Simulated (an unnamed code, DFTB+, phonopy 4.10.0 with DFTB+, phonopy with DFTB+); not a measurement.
# PN (Fm-3m once relaxed): a ladder of cost for phonons, part 3 of 3

What does a cheap method lose on the vibrations of PN (Fm-3m once relaxed)?

unnamed code; DFT LDA, scalar-relativistic, plane waves, PAW (first level; the others are named where they enter).

So far, highest frequency (cm⁻¹): step 8 (from forces to phonons, DFTB+ GFN1-xTB) 653; step 12 (cell volume +2.5 %) 643.

The structure was built from a prototype and need not be the compound's stable phase.

**13. The two compared: unnamed-code LDA and DFTB+ GFN1-xTB (own cell)**

Modes are paired by rank here, not by symmetry.

Worked out from the results:

```yaml
root_mean_square_difference: 70.49 cm⁻¹
largest_difference: 160.9 cm⁻¹
root_mean_square_difference_on_the_path: 105.2 cm⁻¹
largest_difference_on_the_path: 353.6 cm⁻¹
```

The 12 of 21 modes that differ most. Frequencies side by side:

```csv
q (reciprocal lattice),mode,unnamed-code LDA (cm⁻¹),DFTB+ GFN1-xTB (own cell) (cm⁻¹)
0 0 0,1,-550.6,-495.9
0 0 0,2,-550.6,-495.9
0 0 0,3,-550.6,-495.9
0 0 0.3333,1,-41.71,46.09
0 0 0.3333,2,-41.71,46.09
0 0 0.3333,6,469.9,574.9
0 0.3333 0.3333,3,-277.3,-193
0 0.3333 0.3333,4,235.5,74.6
0 0.3333 0.3333,5,235.5,74.6
0 0.3333 0.3333,6,414,373.3
0 0.3333 -0.3333,2,-231,-183.8
0 0.3333 -0.3333,5,342.2,285.6
```

Lines: unnamed-code LDA. The phonon branches at the labelled points (cm⁻¹):

```csv
point,branch 1,branch 2,branch 3,branch 4,branch 5,branch 6
Γ,-551,-551,-551,0,0,0
halfway,-439,-439,96,181,181,372
X,-526,-495,-495,220,220,363
halfway,-519,-454,-431,224,244,365
U,-494,-338,-242,245,321,360
K,-494,-338,-242,245,321,360
halfway,-368,-78,139,226,238,400
Γ,-551,-551,-551,0,0,0
halfway,-254,-254,-66,117,117,325
L,162,162,371,371,417,541
halfway,-285,-278,266,310,330,459
W,-468,-468,203,289,297,297
halfway,-512,-466,-329,220,270,360
X,-526,-495,-495,220,220,363
```

The same for DFTB+ GFN1-xTB (own cell):

```csv
point,branch 1,branch 2,branch 3,branch 4,branch 5,branch 6
Γ,-496,-496,-496,0,0,0
X,-562,-514,-514,-30,-30,179
U,-523,-322,112,174,180,225
K,-523,-322,112,174,180,225
Γ,-496,-496,-496,0,0,0
L,163,163,372,372,453,643
W,-495,-495,75,75,234,404
X,-562,-514,-514,-30,-30,179
```

The first set of phonon branches as a text plot (rows in cm⁻¹):

```
    618 |
    568 |
    518 |                                      ******
    468 |                    ***              *      **
    417 |       ***         *   *            *   ***   *
    367 |      *   *********                    *****   **   ****
    317 |                *  ***  *          *  *    *********
    267 |     *        ** ******              *      **********
    216 |    *  **********  *  ** *        *            ***  ****
    166 |   *  *                 * *      *  *   **        *
    116 |  *  **                ***      *  *  **  *
     66 | *  *            **  ** * **** * **        *
     15 |*                           *****          *
    -35 | ***                     * ***       *
    -85 |                    *  *  *        *               *
   -135 |    *  *                            *
   -186 |                   *    **                  *
   -236 |                 **               **        *
   -286 |        *       *                            *      *
   -336 |   *                     *       **
   -387 |         *     **   ***** *                   *      *
   -437 |  *  **** *   **   *     **     **             **  ** *
   -487 |   **    *****  ***       **   **                *******
   -537 |***         ****           *****                     ***
         Γ           X   K             Γ         L        W     X
```

Differences on the mesh leave out the acoustic modes at Γ and count each listed wavevector once.

The largest difference on the solved modes is 160.9 cm⁻¹, 29 % of the first level's largest frequency in size, between 236 and 75 cm⁻¹ as paired by rank; along the path, away from Γ and branch by branch, the interpolated bands part by up to 354 cm⁻¹.

**14. Displaced cells, DFTB+ GFN2-xTB**

Extended tight binding keeps a minimal basis and fitted matrix elements, to save cost against DFT; its parameters were fitted to molecules.

This step: GFN2-xTB tight binding, periodic (DFTB+ 25.1).

Input file forces.py:

```python
import os
import numpy as np
from ase.io import read, write
from ase.units import Rydberg
from ase.calculators.dftb import Dftb
from glob import glob

def calculator(label):
    return Dftb(label=label, directory=label, kpts={'size': (4, 4, 4), 'gamma': True}, Hamiltonian_='xTB', Hamiltonian_Method='GFN2-xTB', Hamiltonian_SCCTolerance=1e-8, Hamiltonian_MaxSCCIterations=200, Hamiltonian_Filling='Fermi { Temperature [K] = 1160 }', Hamiltonian_Mixer='Broyden { MixingParameter = 0.1 }')

forces = []
for name in sorted(glob('POSCAR-*')):
    atoms = read(name, format='vasp')
    atoms.calc = calculator(name.replace('POSCAR', 'disp'))
    forces.append(atoms.get_forces())
    print(name, 'energy', round(atoms.get_potential_energy(), 6), 'eV  largest force', round(float(abs(forces[-1]).max()), 5), 'eV/A', flush=True)
np.save('forces.npy', np.array(forces))
```

Input file POSCAR:

```
P  N 
 1.0000000000000000
     1.5149377642230490    0.8746497244586841    2.4738830101505882
    -1.5149377642230490    0.8746497244586841    2.4738830101505882
     0.0000000000000000   -1.7492994534804367    2.4738830085373000
 P   N  
   1   1
Direct
  0.5000000000000001  0.4999999999999999  0.5000000000000001
  0.0000000000000000 -0.0000000000000000  0.0000000000000000
```

Input file displace.py:

```python
import phonopy
from phonopy.interface.calculator import read_crystal_structure, write_supercells_with_displacements
cell, info = read_crystal_structure('POSCAR', interface_mode='vasp')
ph = phonopy.Phonopy(cell, supercell_matrix=[3, 3, 3], primitive_matrix='P')
ph.generate_displacements(distance=0.01)
write_supercells_with_displacements('vasp', ph.supercell, ph.supercells_with_displacements)
ph.save('phonopy_disp.yaml')
print(len(ph.supercells_with_displacements), 'displaced supercells of', len(ph.supercell), 'atoms')
```

The run is started by

```sh
python displace.py
OMP_NUM_THREADS=2 python forces.py
```

Output:

```text
POSCAR-001 energy -3990.683226 eV  largest force 0.04027 eV/A
POSCAR-002 energy -3990.683432 eV  largest force 0.05716 eV/A
```

The largest force components lie between 0.040 and 0.057 eV/Å.

**15. From forces to phonons, DFTB+ GFN2-xTB**

Input file phonons.py:

```python
import numpy as np
import phonopy

ph = phonopy.load('phonopy_disp.yaml', produce_fc=False, is_nac=False)
f = np.load('forces.npy')
ph.forces = f - f.mean(axis=1, keepdims=True)
ph.produce_force_constants()
ph.symmetrize_force_constants()
ph.run_mesh([3, 3, 3], is_gamma_center=True)
m = ph.get_mesh_dict()
for q, w, x in zip(m['qpoints'], m['weights'], m['frequencies']):
    print('q', np.round(q, 4), 'weight', w, 'THz', np.round(x, 3))
ph.run_mesh([15, 15, 15], is_gamma_center=True)
ph.run_thermal_properties(temperatures=[100, 300], cutoff_frequency=0.05)
for t, F, S, C in zip(*ph.thermal_properties.thermal_properties):
    print(f'T {t:.0f} K  F {F:.3f} kJ/mol  S {S:.3f} J/K/mol  Cv {C:.3f} J/K/mol')
```

The run is started by

```sh
python phonons.py
```

Output:

```text
<dir> DeprecationWarning: get_mesh_dict() is deprecated. Use the mesh property to access the Mesh result object; its qpoints, weights, frequencies, eigenvectors, and group_velocities attributes replace the dict keys.
  m = ph.get_mesh_dict()
q [0. 0. 0.] weight 1 THz [-22.34 -22.34 -22.34  -0.     0.     0.  ]
q [0.3333 0.     0.    ] weight 8 THz [-6.413 -6.413 -4.221  4.556  4.556 11.126]
q [0.3333 0.3333 0.    ] weight 6 THz [-20.136 -20.136 -13.077   3.174   3.174   9.346]
q [-0.3333  0.3333  0.    ] weight 12 THz [-20.932  -9.862  -7.15    5.349   6.681   8.587]
T 100 K  F 3.656 kJ/mol  S 6.834 J/K/mol  Cv 10.659 J/K/mol
T 300 K  F 0.353 kJ/mol  S 24.744 J/K/mol  Cv 20.496 J/K/mol
```

Worked out from the results:

- share of modes beyond 3i cm⁻¹ on the dense interpolated mesh: 0.5358
- lowest frequency on the path: -762.0 cm⁻¹
- highest optical zone-centre mode (no LO-TO term): -745.2 cm⁻¹
- lowest optical zone-centre mode: -745.2 cm⁻¹
- lowest mode on the q mesh (acoustic ones at the zone centre apart): -745.2 cm⁻¹

No LO-TO term; unit eigenvectors of the mass-weighted matrix. Modes at Γ, with each element's share of the kinetic energy (negative means imaginary):

```csv
mode,frequency (cm⁻¹),symmetry,P %,N %
1,-745.2,T1u,31,69
2,-745.2,T1u,31,69
3,-745.2,T1u,31,69
4,0.0,T1u,69,31
5,0.0,T1u,69,31
6,0.0,T1u,69,31
```

Frequencies (cm⁻¹) at each irreducible wavevector; negative means imaginary. Frequencies by wavevector:

```csv
q (fractions),star,mode 1,mode 2,mode 3,mode 4,mode 5,mode 6
0 0 0,1,-745.2,-745.2,-745.2,0,0,0
0.3333 0 0,8,-213.9,-213.9,-140.8,152,152,371.1
0.3333 0.3333 0,6,-671.7,-671.7,-436.2,105.9,105.9,311.7
-0.3333 0.3333 0,12,-698.2,-329,-238.5,178.4,222.9,286.4
```

The thermal lines of the log leave the imaginary modes out and are not taken as results.

The highest mode goes from 541 cm⁻¹ in the first level to 456 cm⁻¹ in the same cell, which was relaxed with LDA and not with GFN2-xTB.

**16. The two compared: unnamed-code LDA and DFTB+ GFN2-xTB**

Modes are paired by rank here, not by symmetry.

Numbers from this step:

| Property | Result |
| --- | --- |
| root-mean-square difference | 190.6 cm⁻¹ |
| largest difference | 392.1 cm⁻¹ |
| root-mean-square difference on the path | 188.5 cm⁻¹ |
| largest difference on the path | 429 cm⁻¹ |

The 12 of 21 modes that differ most. Frequencies side by side:

```csv
q (reciprocal lattice),mode,unnamed-code LDA (cm⁻¹),DFTB+ GFN2-xTB (cm⁻¹)
0 0 0,1,-550.6,-745.2
0 0 0,2,-550.6,-745.2
0 0 0,3,-550.6,-745.2
0 0 0.3333,1,-41.71,-213.9
0 0 0.3333,2,-41.71,-213.9
0 0 0.3333,3,251.3,-140.8
0 0.3333 0.3333,1,-459.4,-671.7
0 0.3333 0.3333,2,-459.4,-671.7
0 0.3333 0.3333,3,-277.3,-436.2
0 0.3333 0.3333,4,235.5,105.9
0 0.3333 -0.3333,1,-461.9,-698.2
0 0.3333 -0.3333,3,143.9,-238.5
```

Lines: unnamed-code LDA. Phonon branches along the path, in cm⁻¹:

```csv
point,branch 1,branch 2,branch 3,branch 4,branch 5,branch 6
Γ,-551,-551,-551,0,0,0
halfway,-439,-439,96,181,181,372
X,-526,-495,-495,220,220,363
halfway,-519,-454,-431,224,244,365
U,-494,-338,-242,245,321,360
K,-494,-338,-242,245,321,360
halfway,-368,-78,139,226,238,400
Γ,-551,-551,-551,0,0,0
halfway,-254,-254,-66,117,117,325
L,162,162,371,371,417,541
halfway,-285,-278,266,310,330,459
W,-468,-468,203,289,297,297
halfway,-512,-466,-329,220,270,360
X,-526,-495,-495,220,220,363
```

The same for DFTB+ GFN2-xTB:

```csv
point,branch 1,branch 2,branch 3,branch 4,branch 5,branch 6
Γ,-745,-745,-745,0,0,0
X,-762,-694,-694,-77,-77,187
U,-730,-476,-432,99,197,235
K,-730,-476,-432,99,197,235
Γ,-745,-745,-745,0,0,0
L,13,13,358,374,374,449
W,-693,-693,108,108,183,219
X,-762,-694,-694,-77,-77,187
```

The first set of phonon branches as a text plot (rows in cm⁻¹):

```
    514 |                                      ******
    460 |                    ***              *      **
    405 |       ****        *   *            *   ****  *
    351 |      *    *********               *   ******* **  *****
    297 |     *          *  **** *             *     *********
    243 |       ************* * * *        *  *       ****  *****
    188 |    * *               *             *   *        **
    134 |   * *                 ** *      * *   * **
     80 |  * * *               * ****   ** *   *    *
     25 |**               **  *     **** **         *
    -29 | ***                     *  ** *     *
    -83 |                    *  *  **       *               *
   -138 |    *  *                            *
   -192 |                   *    **                  *
   -246 |                 **               **        *       *
   -300 |        *       *        *                   *
   -355 |   *     *      *    ***  *      **                  *
   -409 |              **    *   ***      *            **
   -463 |  * *******  **  ***      **    *               ********
   -518 | ***       ******          *** *                   *****
   -572 |*                             *
   -626 |
   -681 |
   -735 |
         Γ           X   K             Γ         L        W     X
```

Differences on the mesh leave out the acoustic modes at Γ and count each listed wavevector once.

The largest difference on the solved modes is 392.1 cm⁻¹, 71 % of the first level's largest frequency in size, between 251 and 141i cm⁻¹ as paired by rank.

**17. The ladder**

Results are set side by side.

No LO-TO term in any row. Ladder, by row:

```csv
level,volume (Å³/atom),highest (cm⁻¹),mean of the real modes (cm⁻¹),"deepest imaginary point, path included (cm⁻¹; 0: none)",zero-point energy (eV/cell),CPU time (s)
unnamed-code LDA,9.834,541.2,284.7,-550.6,–,104.1
DFTB+ GFN1-xTB,9.834,653.3,277.3,-585.9,–,–
DFTB+ GFN1-xTB (own cell),10.08,643.4,267.4,-562.4,–,–
DFTB+ GFN2-xTB,9.834,456.5,234,-762,–,–
```

The highest mode spans 456.5 to 653.3 cm⁻¹ over the rows.

**18. Outcome**

```yaml
space_group_after_relaxation: Fm-3m
volume_per_atom: 9.83 Å³
gap_on_the_k_mesh: 0.234 eV
highest_optical_zone_centre_mode_no_lo_to_term_first_level: -550.6 cm⁻¹
lowest_mode_on_the_q_mesh_acoustic_ones_at_the_zone_centre_apart_first_level: -550.6 cm⁻¹
highest_frequency_dft_lda: 541.2 cm⁻¹
highest_frequency_dftb_gfn1_xtb: 653.3 cm⁻¹
highest_frequency_dftb_gfn1_xtb_own_cell: 643.4 cm⁻¹
highest_frequency_dftb_gfn2_xtb: 456.5 cm⁻¹
```

**Reading.** In the first level's cell, DFTB+ GFN1-xTB misses unnamed-code LDA by 19 %, and DFTB+ GFN2-xTB, the farthest, misses it by 35 % of its largest frequency in size (root mean square). Each in its own relaxed cell, DFTB+ GFN1-xTB misses unnamed-code LDA by 13 % of its largest frequency in size (root mean square). With unnamed-code LDA, PN is unstable, with a mode at 551i cm⁻¹, and its spectrum reaches 541 cm⁻¹, short of the longitudinal optical modes, which need the LO-TO term. Imaginary modes count as negative numbers here; near zero a small change of the force constants moves a frequency far, so these shares overstate differences in soft modes and another measure could rank the levels otherwise. Where modes are paired by rank, a crossing of modes can hide larger changes than these shares show. No LO-TO term was added to the displaced-cell results, so polar modes near Γ lack their splitting. Fitted and semiempirical models are trusted only near the systems that they were fitted to. These are harmonic frequencies at zero temperature: anharmonic shifts and linewidths and thermal expansion are left out. The structure is a hypothetical one, built on a prototype.

[Host names and launcher messages were left out of these logs when they were recorded.]

[Logs are printed without paths, hosts, clocks, repeated set-up lines and the standing remarks that a program may print on its own settings, such as how far it seeks lower states.]

[Hosts, paths, dates, database ids (printed as entryN), source tags and the programs' standing remarks are cut or masked in the printed files.]
